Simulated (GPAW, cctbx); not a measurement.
## By hand: from a DFT structure factor to an extinction distance in TiB

TiB, F-43m (no. 216), a = 4.9569 Å, b = 4.9569 Å, c = 4.9569 Å, α = 90.00°, β = 90.00°, γ = 90.00°.

```
atom  mult.    x    y    z
 Ti1      4    0    0    0
  B1      4  1/4  3/4  3/4
```

The structure was built from the zinc-blende structure type, with a starting volume within about 10 % of a database entry's, and then relaxed; it need not be the stable form.

A DFT run (GPAW, PBE, 550 eV, 8×8×8 k-points, Fermi–Dirac width 0.1 eV) gives the static X-ray structure factor of 020 as 52.054 e for the conventional cell; superposed free atoms give 52.999 e. **Problem.** Find the Fourier component V of the crystal potential and the two-beam extinction distance at 200 kV in both cases.

**1. Geometry**

The cell volume is Ω = 121.79 Å³ and d(020) = 2.4785 Å, so g = 1/d = 0.4035 Å⁻¹.

**2. The nuclei**

Electrons feel nuclei as well as electrons, so the nuclear charges are summed with the same phases.

Phase sums Σ exp(2πi h·x), turned so that the total is real and positive: Ti +4.000, B -4.000. Then F_Z = 22 × (+4.000) + 5 × (-4.000) = 68.00 e. The electron term has the same sign for this reflection.

**3. Mott–Bethe**

Poisson's equation, term by term, gives V = (e/4πε₀)(F_Z − F)/(πΩg²), with e/4πε₀ = 14.3996 V Å.

The prefactor is 14.3996 × 2.4785²/(π × 121.79) = 0.23118 V per electron. Free atoms: (68.00 − 52.999) × 0.23118 = 3.468 V. Crystal: (68.00 − 52.054) × 0.23118 = 3.686 V. F changes by -1.78 % and V by +6.3 %: the same 0.95 e is measured against F_Z − F = 15.0 e in place of F = 53.0 e.

**4. Extinction distance**

In the two-beam case ξ = 1/(λU) with U = 2γm₀eV/h², that is ξ = 150.41 V Å²/(γλV).

At 200 kV, λ = 0.02508 Å and γ = 1.3914. Free atoms: ξ = 1243 Å. Crystal: ξ = 1169 Å. The thickness fringes go as sin²(πt/ξ), so the two patterns slip by a quarter of a period when t|1/ξ₁ − 1/ξ₀| = 1/4, at t ≈ 493 nm. Thermal motion, absorption and many-beam coupling, left out here, change a real pattern.

**5. Answer**

V(020) is 3.69 V against 3.47 V, and ξ is 1169 against 1243 Å. Limits: static atoms, two beams.

Wall times of the underlying runs (TiB), on shared hosts:

| program | run | level | atoms | k-mesh | cutoff | hardware | wall time |
| --- | --- | --- | --- | --- | --- | --- | --- |
| GPAW | relaxation | PBE | 2 | 7×7×7 | 670 eV | 4 MPI ranks of Arm Neoverse V2 | 11 s |
| GPAW | SCF and density | PBE | 2 | 8×8×8 | 550 eV | 4 MPI ranks of Arm Neoverse V2 | 5 s |
| cctbx | structure factors | – | – | – | – | 1 thread of Arm Neoverse V2 | 0.25 s |

Each time is that of one step. Some steps read the files of earlier runs, which need not all be listed here.

[Outputs are excerpts: Python notices, other lines and further rows are left out; steps that failed or that the build refused (PBEsol, TPSS) are not shown.]

[Logs are printed without paths, hosts, clocks, repeated set-up lines and the standing remarks that a program may print on its own settings, such as how far it seeks lower states.]
